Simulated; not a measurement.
# 1T-HgI2 monolayer in a perpendicular field, part 2 of 2

Aim: how the 1T-HgI2 monolayer screens a field along its normal, and what the field does to its bands. A positive field points along +c.

Plane-wave DFT, PBE-D3(BJ), built-in PAW.

So far. Step 2 (Relaxing the slab): The lattice constant a goes from 3.708 to 4.285 Å.

### Step 3. Single point, field 0, start network

A sawtooth potential applies the field, turning back in the middle of the vacuum. With the dipole correction the typed value is the field outside the slab. The induced dipole is small, so the SCF threshold is tight.

The cell differs from the one that the last finished run ended in (c 37.371 → 21.521 Å).

input.yaml

```yaml
crystal:
  lattice:
    - [4.2850840597, 0.0, 0.0]
    - [-2.1425420299, 3.7109916531, 0.0]
    - [0.0, 0.0, 21.5211648895]
  atoms:
    - { symbol: I, position: [0.6666666667, 0.3333333333, 0.4181929764] }
    - { symbol: Hg, position: [0.0, 0.0, 0.5] }
    - { symbol: I, position: [0.3333333333, 0.6666666667, 0.5818070236] }
kpoints:
  mp_grid: { grid: [18, 18, 1] }
  band_path:
    path: [[0, 0, 0], [0.5, 0, 0], [0.33333333, 0.33333333, 0], [0, 0, 0]]
    npoints: 16
hamiltonian:
  xc: pbe
  dispersion: d3bj
scf:
  occupations: { method: fermi_dirac, width: 0.02585 }
  convergence: { dr2_threshold: 1.0e-10 }
efield:
  axis: 3
  dipole_correction: true
  ramp_position: 0.97
  ramp_width: 0.06
  amplitude: 0
output:
  dos: { projected: true, e_range: [-6, 5] }
  write_potential: true
  write_density: true
  volumetric_format: npy
  elf: true
```

On the command line:

```
> dft run input.yaml --threads 2 --pin off --max-ram 3072MiB --backend cpu --events-out ev --progress --plain --runs-dir out
```

Numbers of over 12 decimals in the logs are rounded to 6 here.

The program printed:

```text
[...]
Crystal: 3 atoms, lattice volume = 342.228 Å³
Basis set: ecut = 420 eV, 6653 PW (Γ)
Bands: 33, of which v1, the nominal top of the filled ones, is band 27 counted from 1 (26 counted from 0)
Symmetry: 6 space group operations
k-points: 37 of 324 (time reversal used)
[...]
SCF iter   1: F=—  HF=-28840.692732 eV  |F-HF|=—  |Δ(HF+E_count)|=         —  Δρ=7.17e-4  dr2=6.01e-3  ethr=1.77e-3  p=0.000 e·Å  D=6.33e-14 V/Å  ΔV_dip=-0.00 eV  dr2_dipole=8.57e-11  V_vac-E_F(+/−)=5.34/5.34 eV  ⟨swp⟩=13.4  Hψ=7262  notcnv=0  defer=7
efield: sawtooth ramp at fractional position 0.9700 (set: `efield.ramp_position`, or a place that a band, a saddle search or an elastic batch's reference lends), width 0.0600; the density the first Hamiltonian is built on has a dipole p = 0.000 e·Å; the dipole correction subtracts the counter field D = 6.33e-14 V/Å, which shifts the + side's vacuum level by -0.00 eV against the − side's; the planar-averaged density in the ramp window peaks in size at 1.1e-5 e/Å³
[...]
SCF iter   2: F=—  HF=-28840.693184 eV  |F-HF|=—  |Δ(HF+E_count)|=   4.52e-4  Δρ=3.82e-4  dr2=8.52e-4  ethr=1.11e-5  p=-0.000 e·Å  D=-2.66e-6 V/Å  ΔV_dip=0.00 eV  dr2_dipole=7.25e-12  V_vac-E_F(+/−)=5.38/5.38 eV  ⟨swp⟩=3.4  Hψ=2431  notcnv=0  defer=53
[...]
SCF iter  10: F=-28840.693250 eV  HF=-28840.693250 eV  |F-HF|=5.09e-11  |Δ(HF+E_count)|=  1.13e-10  Δρ=6.56e-8  dr2=1.85e-11  ethr=1.00e-12  p=-0.000 e·Å  D=-4.99e-9 V/Å  ΔV_dip=0.00 eV  dr2_dipole=3.43e-14  V_vac-E_F(+/−)=5.37/5.37 eV  ⟨swp⟩=10.8  Hψ=4465  notcnv=0
SCF 1 converged in 10 iterations: F = -28840.693250 eV  dr2 = 1.85e-11
[...]
NSCF: frozen V_eff on 49 k-points
efield: sawtooth ramp at fractional position 0.9700 (kept from the solve that this one continues, or follows in the run), width 0.0600; the density the first Hamiltonian is built on has a dipole p = -0.000 e·Å; the dipole correction subtracts the counter field D = -4.99e-9 V/Å, which shifts the + side's vacuum level by +0.00 eV against the − side's; the planar-averaged density in the ramp window peaks in size at 9.2e-6 e/Å³
[...]
SCF converged after 10 iterations
Free energy (F): -28840.693250 eV
[...]
Internal energy: -28840.693250 eV  (E = F + TS)
E sigma→0 (E₀):  -28840.693250 eV
Fermi energy:    -1.327944 eV
Dipole field:    D = -0.000000 V/Å  (p = -0.000000 e·Å, saw-weighted, corrected)
Work function:   Φ+ = 5.3689 eV   Φ− = 5.3689 eV
Levels:          The Fermi level and band energies are counted from a zero that moves with the ramp; work functions are not
[...]
--- Band table (eV; the first three rows and the last of 37) ---
  k-point 0: bands = [... 23 lower, -2.5615, -2.5615, -2.0143, -2.0143, -0.1929, 2.3372, 3.6457, 3.6564, ... 2 higher]
  k-point 1: bands = [... 23 lower, -2.6858, -2.5912, -2.1201, -2.0247, -0.1071, 2.4715, 3.5856, 3.6808, ... 2 higher]
  k-point 2: bands = [... 23 lower, -2.9818, -2.6770, -2.3906, -2.0519, 0.0676, 2.7842, 3.4372, 3.7519, ... 2 higher]
  k-point 36: bands = [... 23 lower, -4.3382, -4.2008, -2.6571, -2.6571, -0.1241, 3.8419, 3.8419, 5.3141, ... 2 higher]
```

The job ended after 40 s (2 threads of Intel Xeon at 2.70GHz, shared host; peak memory 0.81 GiB).

The column dr2 measures how far the density is from self-consistency, as an energy; F and HF (Harris–Foulkes) agree once it is small.

This step gave:

| Item | Value |
| --- | --- |
| gap on the k-mesh | 1.356 eV |
| dipole along the normal | -3.70e-7 e·Å |
| gap along the path | 1.356 eV |
| smallest direct gap along the path | 1.579 eV |
| ionisation energy, upper face | 6.055 eV |
| electron affinity, upper face | 4.699 eV |
| gap, the smaller of path and mesh | 1.356 eV |

Running mean over a fixed 2.5 Å (it still follows the layers) of the planar mean; the ramp of the sawtooth is left out. Table of electron's electrostatic potential energy less the Fermi level by z:

| z (Å) | electron's electrostatic potential energy less the Fermi level (eV) |
| --- | --- |
| 2.99 | 5.37 |
| 3.44 | 5.37 |
| 3.89 | 5.37 |
| 4.18 | 5.37 |
| 4.63 | 5.37 |
| 5.08 | 5.37 |
| 5.53 | 5.36 |
| 5.98 | 5.33 |
| 6.28 | 5.28 |
| 6.73 | 5.02 |
| 7.17 | 4.23 |
| 7.62 | 3.15 |
| 8.07 | 2.06 |
| 8.52 | 0.841 |
| 8.82 | 0.0347 |
| 9.27 | -1.38 |
| 9.71 | -2.52 |
| 10.16 | -3.12 |
| 10.61 | -3.31 |
| 10.91 | -3.31 |
| 11.36 | -3.12 |
| 11.81 | -2.52 |
| 12.26 | -1.38 |
| 12.70 | 0.0347 |
| 13.00 | 0.841 |
| 13.45 | 2.06 |
| 13.90 | 3.15 |
| 14.35 | 4.23 |
| 14.80 | 5.02 |
| 15.24 | 5.28 |
| 15.54 | 5.33 |
| 15.99 | 5.36 |
| 16.44 | 5.37 |
| 16.89 | 5.37 |
| 17.34 | 5.37 |
| 17.64 | 5.37 |
| 18.08 | 5.37 |
| 18.53 | 5.37 |

The density of states has structure finer than the step of the table below, so its rows give means over 0.2 eV, whole bins alone (the curve runs from -6 to 2.66 eV). Peaks (eV: height): -4.95: 12.4, -2.42: 14.1, -1.31: 8.58, -1.09: 13.4, -0.93: 5.58, 1.20: 9.39, 1.50: 4.95.

Table of density of states by energy, zero at the Fermi level of the run, which the smearing sets inside the gap; means over each step:

energy (eV), density of states (states/eV a cell) and a bar:
```
     -5.2        0.0 
     -5.0        4.6 ####################
     -4.8        3.3 ##############
     -4.6        2.4 ##########
     -4.4        0.0 
     -4.2        0.0 
     -4.0        0.0 
     -3.8        0.0 
     -3.6        1.2 #####
     -3.4        1.8 ########
     -3.2        2.5 ###########
     -3.0        1.5 #######
     -2.8        2.2 #########
     -2.6        3.0 #############
     -2.4        5.9 #########################
     -2.2        3.8 ################
     -2.0        2.7 ############
     -1.8        3.4 ##############
     -1.6        1.6 #######
     -1.4        5.6 ########################
     -1.2        7.0 ##############################
     -1.0        5.5 #######################
     -0.8        2.6 ###########
     -0.6        0.1 
     -0.4        0.0 
     -0.2        0.0 
      0.0        0.0 
      0.2        0.0 
      0.4        0.0 
      0.6        0.1 
      0.8        1.2 #####
      1.0        1.7 #######
      1.2        3.8 ################
      1.4        2.6 ###########
      1.6        0.9 ####
      1.8        0.0
```

Projected DOS per atom over height of the atomic layer and energy from the Fermi level. Layers: I Hg I from below.

Values in states/eV, 22 rows by 3 columns, each cell a mean:
```
0.00 0.00 0.00
0.00 0.00 0.00
0.21 0.37 0.21
0.74 1.30 0.74
0.33 0.62 0.33
0.01 0.01 0.01
0.00 0.00 0.00
0.00 0.00 0.00
0.68 0.08 0.68
2.90 0.37 2.90
1.71 0.18 1.71
1.49 0.04 1.49
2.13 0.08 2.13
1.37 0.07 1.37
0.91 0.06 0.91
0.83 0.03 0.83
0.02 0.00 0.02
0.00 0.00 0.00
0.57 0.94 0.57
0.70 1.58 0.70
0.00 0.00 0.00
0.00 0.00 0.00
```
Columns: height of the atomic layer (Å) from 9 to 12.5; rows upwards: energy from the Fermi level (eV) from -5.96 to 2.59.

Electronic bands along the path, in eV, zero at the Fermi level of the run, which the smearing sets inside the gap:

| point | band 24 | band 25 | band 26 | band 27 | band 28 | band 29 | band 30 | band 31 |
| --- | --- | --- | --- | --- | --- | --- | --- | --- |
| Γ | -1.23 | -1.23 | -0.69 | -0.69 | 1.14 | 3.67 | 4.97 | 4.98 |
| halfway | -2.02 | -1.72 | -1.42 | -0.82 | 1.39 | 4.26 | 5.33 | 5.47 |
| M | -2.42 | -2.18 | -1.16 | -0.91 | 0.67 | 4.19 | 5.32 | 5.78 |
| halfway | -2.63 | -2.46 | -1.29 | -1.18 | 1.03 | 4.83 | 5.40 | 5.74 |
| K | -3.01 | -2.87 | -1.33 | -1.33 | 1.20 | 5.17 | 5.17 | 6.64 |
| halfway | -2.47 | -1.80 | -1.27 | -1.13 | 1.46 | 4.86 | 4.97 | 5.58 |
| Γ | -1.23 | -1.23 | -0.69 | -0.69 | 1.14 | 3.67 | 4.97 | 4.98 |

Valence density in the ca plane at fractional y = 0.000, with atoms of Hg within 0.2 Å of it. It is the smooth field of the valence electrons, not physical close to the nuclei.

Ten steps, logarithmic in the rise over the least value, from '0' (0 e/Å³) to '9' (14 e/Å³), each cell a mean:
```
00000000000000000000014799842000000000000000
00000000000000000000013577531000000000000000
00000000000000000001111233211110000000000000
00000000000000000011111111111111000000000000
00000000000000000112221100112221100000000000
00000000000000000112221100112221100000000000
00000000000000000112211111111221100000000000
00000000000000000011111122111111000000000000
00000000000000000000112355421100000000000000
00000000000000000000013788741000000000000000
00000000000000000000025899852000000000000000
```
Columns run along c (16.0 Å, from fractional 0.09 to 0.83 of the cell), rows up along a (4.3 Å). Atoms in or near the plane, at fractional coordinates: Hg at (0.50, 0.00).

Electrostatic potential energy in the ca plane at fractional y = 0.000, with atoms of Hg within 0.2 Å of it. With pseudopotentials it is smooth inside the atoms' cores, unlike the true potential.

Ten even steps from '0' (-32 eV) to '9' (4 eV), each cell a mean:
```
99999999999999999999983000038999999999999999
99999999999999999999986200268999999999999999
99999999999999999999998766789999999999999999
99999999999999999998889988998889999999999999
99999999999999999988889999998888999999999999
99999999999999999988789999998788999999999999
99999999999999999998889999998888999999999999
99999999999999999999998888889999999999999999
99999999999999999999997522578999999999999999
99999999999999999999985000058999999999999999
99999999999999999999982000028999999999999999
```
Columns run along c (16.0 Å, from fractional 0.09 to 0.83 of the cell; values clipped at the 3rd and 97th percentile), rows up along a (4.3 Å). Atoms in or near the plane, at fractional coordinates: Hg at (0.50, 0.00).

ELF in the ca plane at fractional y = 0.000, with atoms of Hg within 0.2 Å of it. It is the smooth field of the valence electrons, not physical close to the nuclei.

Ten even steps from '0' (0.00) to '9' (0.76), each cell a mean:
```
00000000000000000000124677642100000000000000
00000000000000000011123566532111000000000000
00000000000000012355432333323455321000000000
00000000000000135789874222236898753100000000
00000000000000247999996211268999974200000000
00000000000001247999997311379999975210000000
00000000000000136899985211258999864100000000
00000000000000023577752222224677632000000000
00000000000000001223222455422232210000000000
00000000000000000000124677642100000000000000
00000000000000000000125688653100000000000000
```
Columns run along c (16.0 Å, from fractional 0.09 to 0.83 of the cell), rows up along a (4.3 Å). Atoms in or near the plane, at fractional coordinates: Hg at (0.50, 0.00).

The gap is 1.36 eV, with the valence edge 6.06 eV and the conduction edge 4.70 eV under the upper vacuum level. Spin-orbit coupling, left out in this run, matters for the bands of elements this heavy.

### Step 4. Single point, field 0.1 V/Å

Edit input.yaml of step 3 so:

```diff
@@ -23,7 +23,6 @@
   dipole_correction: true
-  ramp_position: 0.97
-  ramp_width: 0.06
-  amplitude: 0
+  ramp_position: 0.9577
+  ramp_width: 0.0846
+  amplitude: 0.1
 output:
-  dos: { projected: true, e_range: [-6, 5] }
   write_potential: true
@@ -31,2 +30 @@
   volumetric_format: npy
-  elf: true
```

The program printed:

```text
[...]
Crystal: 3 atoms, lattice volume = 342.228 Å³
Basis set: ecut = 420 eV, 6653 PW (Γ)
Bands: 33, of which v1, the nominal top of the filled ones, is band 27 counted from 1 (26 counted from 0)
Symmetry: 6 space group operations
k-points: 37 of 324 (time reversal used)
[...]
k-point 0: bands = [... 23 lower, -2.5624, -2.5624, -2.0144, -2.0144, -0.1936, 2.3360, 3.3819, 3.8851, ... 2 higher]
  k-point 1: bands = [... 23 lower, -2.6866, -2.5921, -2.1202, -2.0248, -0.1078, 2.4701, 3.3829, 3.8253, ... 2 higher]
  k-point 2: bands = [... 23 lower, -2.9822, -2.6778, -2.3908, -2.0521, 0.0669, 2.7814, 3.3530, 3.7387, ... 2 higher]
  k-point 36: bands = [... 23 lower, -4.3366, -4.2012, -2.6641, -2.6508, -0.1246, 3.8350, 3.8461, 5.3101, ... 2 higher]
[key lines of the parts left out:]
SCF converged after 11 iterations
Free energy (F): -28840.695728 eV
Fermi energy:    -1.328277 eV
Dipole field:    D = 0.026208 V/Å  (p = 0.049567 e·Å, saw-weighted, corrected)
```

Elapsed: 48 s, on 2 threads; peak memory 0.8 GiB.

The dipole is 0.0496 e·Å, and the gap 1.356 eV.

### Step 5. Atoms held, field -0.1 V/Å

Edit input.yaml of step 4 so:

```diff
@@ -25,3 +25,3 @@
   ramp_width: 0.0846
-  amplitude: 0.1
+  amplitude: -0.1
 output:
```

The program printed:

```text
[...]
Crystal: 3 atoms, lattice volume = 342.228 Å³
Basis set: ecut = 420 eV, 6653 PW (Γ)
Bands: 33, of which v1, the nominal top of the filled ones, is band 27 counted from 1 (26 counted from 0)
Symmetry: 6 space group operations
k-points: 37 of 324 (time reversal used)
[...]
k-point 0: bands = [... 23 lower, -2.5624, -2.5624, -2.0144, -2.0144, -0.1936, 2.3360, 3.3819, 3.8851, ... 2 higher]
  k-point 1: bands = [... 23 lower, -2.6866, -2.5921, -2.1202, -2.0248, -0.1078, 2.4701, 3.3829, 3.8253, ... 2 higher]
  k-point 2: bands = [... 23 lower, -2.9822, -2.6778, -2.3908, -2.0521, 0.0669, 2.7814, 3.3530, 3.7387, ... 2 higher]
  k-point 36: bands = [... 23 lower, -4.3366, -4.2012, -2.6641, -2.6508, -0.1246, 3.8350, 3.8461, 5.3101, ... 2 higher]
[key lines of the parts left out:]
SCF converged after 11 iterations
Free energy (F): -28840.695728 eV
Fermi energy:    -1.328277 eV
Dipole field:    D = -0.026208 V/Å  (p = -0.049567 e·Å, saw-weighted, corrected)
```

It took 47 s on 2 threads; peak memory 0.8 GiB; 92 s of CPU time.

The dipole is -0.0496 e·Å, and the gap 1.356 eV.

### Step 6. Response, atoms held

This step: plane-wave DFT, PBE-D3(BJ), built-in PAW; response to a field along the normal, atoms held.

The dipoles give the slope, and the difference of two potentials shows where the field is screened.

This step gave:

```
equivalent conductor thickness p/(ε₀AE) : 5.640 Å
distance between the outer atoms        : 3.521 Å
```

Table of dipole of the cell by applied field:

| applied field (V/Å) | dipole of the cell (e·Å) |
| --- | --- |
| -0.1000 | -0.0496 |
| 0.0000 | -3.7e-7 |
| 0.1000 | 0.0496 |

Local field over the applied field, running mean. From the potentials at -0.1 and 0.1 V/Å; running mean over 2.5 Å. Table of local field over applied field by z:

| z (Å) | local field over applied field |
| --- | --- |
| 4.04 | 0.999 |
| 4.33 | 0.999 |
| 4.78 | 0.997 |
| 5.08 | 0.994 |
| 5.53 | 0.984 |
| 5.83 | 0.971 |
| 6.28 | 0.930 |
| 6.58 | 0.882 |
| 6.87 | 0.813 |
| 7.32 | 0.679 |
| 7.62 | 0.578 |
| 8.07 | 0.420 |
| 8.37 | 0.319 |
| 8.82 | 0.193 |
| 9.12 | 0.136 |
| 9.42 | 0.104 |
| 9.86 | 0.0873 |
| 10.16 | 0.0851 |
| 10.61 | 0.0852 |
| 10.91 | 0.0852 |
| 11.36 | 0.0851 |
| 11.66 | 0.0873 |
| 12.11 | 0.104 |
| 12.40 | 0.136 |
| 12.70 | 0.193 |
| 13.15 | 0.319 |
| 13.45 | 0.420 |
| 13.90 | 0.578 |
| 14.20 | 0.679 |
| 14.65 | 0.813 |
| 14.95 | 0.882 |
| 15.24 | 0.930 |
| 15.69 | 0.971 |
| 15.99 | 0.984 |
| 16.44 | 0.994 |
| 16.74 | 0.997 |
| 17.19 | 0.999 |
| 17.49 | 0.999 |

Electrons, planar mean, per unit field. Induced electron density against z:

| z (Å) | induced electron density (e/Å³ per V/Å) |
| --- | --- |
| 4.5 | 6.3e-6 |
| 5.0 | 2.1e-5 |
| 5.5 | 6.6e-5 |
| 6.0 | 2.0e-4 |
| 6.5 | 5.4e-4 |
| 7.0 | 0.00134 |
| 7.5 | 0.00271 |
| 8.0 | 0.00324 |
| 8.5 | 0.00156 |
| 9.0 | 8.8e-4 |
| 9.5 | 6.9e-5 |
| 10.0 | -7.0e-4 |
| 10.5 | -5.7e-4 |
| 11.0 | 5.4e-4 |
| 11.5 | 7.2e-4 |
| 12.0 | -6.1e-5 |
| 12.5 | -8.1e-4 |
| 13.0 | -0.00150 |
| 13.5 | -0.00321 |
| 14.0 | -0.00277 |
| 14.5 | -0.00139 |
| 15.0 | -5.6e-4 |
| 15.5 | -2.1e-4 |
| 16.0 | -6.9e-5 |
| 16.5 | -2.2e-5 |
| 17.0 | -6.7e-6 |

The smaller of the gaps on the path and on the k-mesh, counted as 0 under 0.03 eV. The gap stays at 1.36 eV for applied field from -0.1 to 0.1 V/Å.

By hand: between -0.1 and 0.1 V/Å the dipole changes by 0.09913 e·Å, a slope of 0.4957 e·Å²/V. A perfect conductor of thickness t has p = ε₀AEt, so t = 180.95 × 0.4957 / 15.902 = 5.64 Å (e/ε₀ = 180.95 V·Å, A in Å²).

The induced dipole is that of a conductor 5.64 Å thick.

### Step 7. Results

```json
{"gap without field": "1.36 eV", "ionisation energy, upper face": "6.06 eV", "electron affinity, upper face": "4.70 eV", "equivalent conductor thickness, atoms held": "5.64 Å"}
```

The induced dipole equals that of a perfect conductor 5.64 Å thick, while the outer atoms lie 3.52 Å apart; an out-of-plane ε follows only once a thickness t is chosen, by 1 − 1/ε = 5.64 Å / t. The gap stays within 0.01 eV of 1.36 eV over the fields run, up to 0.1 V/Å in size. Semilocal functionals give gaps that are too small, and excitons are not included. Spin-orbit coupling is left out, which matters for the bands of elements this heavy.

[Logs are printed without paths, hosts, clocks, repeated set-up lines and the standing remarks that a program may print on its own settings, such as how far it seeks lower states.]

[Hosts, paths, dates, database ids (printed as entryN), source tags and the programs' standing remarks are cut or masked in the printed files.]

[Maps of the electrostatic potential energy from the program leave out the sawtooth potential of an applied field or a dipole correction, so their vacuum need not be flat; planar profiles and work functions include it.]
